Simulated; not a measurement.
Entries from a set of simulations; values are calculated unless marked as measured.

```
! title: Simulated STM of Pt(110)-(3x1)-Fe surface alloy
! method: plane-wave DFT, PBE, built-in PAW; Tersoff-Hamann images (and 1 further level or step)
! program: unnamed code
! settings of one run: cutoff 420 eV, 16×8×1 k-mesh, Fermi-Dirac occupations, smearing width 0.05 eV, collinear spin, surface Pt(110)-(3x1)-Fe surface alloy, biases (-0.3, -1, -2, 0.3, 1, 2) V, heights (3.5) Å, PAW set soft 2, starting moments on Fe, summing to 3 μB
! cost: 4 runs, 34 min in all on 4 threads of Arm Neoverse V1, shared host (the runs of this entry)
! notes: The run is spin-polarised, with a total moment of 5.86 μB a cell (absolute 6.10). The program’s warnings: xc potential rough in thin density. The in-plane cell was held at the value typed in, not relaxed. Spin-orbit coupling is left out, which matters for the bands of elements this heavy.
! work function: 4.89 eV
! filled states, sample bias -0.3 V, setpoint the mean density at 3.5 Å: corrugation 0.63 Å, highest over Pt
! filled states, sample bias -1 V, setpoint the mean density at 3.5 Å: corrugation 0.56 Å, highest over Pt
! filled states, sample bias -2 V, setpoint the mean density at 3.5 Å: corrugation 0.51 Å, highest over Pt
! empty states, sample bias +0.3 V, setpoint the mean density at 3.5 Å: corrugation 0.68 Å, highest over Pt
! empty states, sample bias +1 V, setpoint the mean density at 3.5 Å: corrugation 0.35 Å, highest over Pt
! empty states, sample bias +2 V, setpoint the mean density at 3.5 Å: corrugation 0.30 Å, highest over Pt
CELL_PARAMETERS angstrom
3.92000 0.00000 0.00000
0.00000 8.31558 0.00000
0.00000 0.00000 22.84372
ATOMIC_POSITIONS crystal
Pt 0.00000 0.00000 0.37209
Pt 0.00000 0.33333 0.37209
Pt 0.00000 0.66667 0.37209
Pt 0.50000 0.16667 0.43276
Pt 0.50000 0.50000 0.43276
Pt 0.50000 0.83333 0.43276
Pt 0.00000 0.00012 0.49456
Pt 0.00000 0.33321 0.49456
Pt 0.00000 0.66667 0.49692
Pt 0.50000 0.16667 0.56150
Pt 0.50000 0.50502 0.56514
Pt 0.50000 0.82831 0.56514
Pt 0.00000 0.99628 0.61436
Pt 0.00000 0.33706 0.61436
Fe 0.00000 0.66667 0.60924
```

[Logs are printed without paths, hosts, clocks, repeated set-up lines and the standing remarks that a program may print on its own settings, such as how far it seeks lower states.]

[Hosts, paths, dates, database ids (printed as entryN), source tags and the programs' standing remarks are cut or masked in the printed files.]
